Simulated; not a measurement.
Records of electronic-structure calculations.

## Ta2C monolayer: phonons and vibrational spectra

The cell holds 3 atoms: 1 C and 2 Ta. Its edges and angles: a = 3.058 Å, b = 3.058 Å, c = 28.600 Å, α = 90.0°, β = 90.0°, γ = 120.0°. Vacuum lies along c.

- method: DFT PBEsol, scalar-relativistic, plane waves, PAW
- program: unnamed code
- settings of one run: cutoff 420 eV, 18×18×1 k-mesh, 6×6×1 q-mesh, Methfessel-Paxton occupations, smearing width 0.15 eV
- cost: 2 runs, 10 min in all on 8 threads of Arm Neoverse V2, shared host (the runs of this entry)
- notes: Values taken over the cell’s volume include its vacuum. The program’s warnings: eigensolver not converged and symmetry narrowed by fft grid. With no gap, or one that is small against the smearing, the frequencies hang on the k mesh and the smearing, most of all near Kohn anomalies. In a sheet or slab the interpolated bending branch near Γ is rough, since the rotational sum rule isn’t imposed. Spin-orbit coupling is left out, which can matter for the heavy elements here. A phonon run warned that its eigensolver left some bands unconverged in a pass. The starting cell was built on a prototype and not taken from a measurement. These are harmonic frequencies at zero temperature: anharmonic shifts, linewidths and thermal expansion are left out.
- space group (within 0.01 Å): P-3m1
- area per atom: 2.70 Å²
- electronic character: no gap on this mesh
- highest optical mode at the zone centre (no LO-TO term): 682 cm⁻¹
- lowest optical zone-centre mode: 125 cm⁻¹
- lowest mode on the q mesh (acoustic modes at Γ apart): 35.0 cm⁻¹
- highest frequency on the path or at a solved wavevector: 720 cm⁻¹
- zero-point energy per atom: 59.3 meV
- heat capacity at 300 K: 19.6 J/(mol atoms K)
- vibrational entropy at 300 K: 26.2 J/(mol atoms K)
- imaginary modes on the 6×6×1 q mesh: none

The structure is a minimum as far as tested: no mode is imaginary at the 7 irreducible wavevectors of the 6×6×1 mesh, and the softest away from the acoustic zeros lies at 35 cm⁻¹. The optical modes at Γ span 125 to 682 cm⁻¹.

[Hosts, paths, dates, database ids (printed as entryN), source tags and the programs' standing remarks are cut or masked in the printed files.]
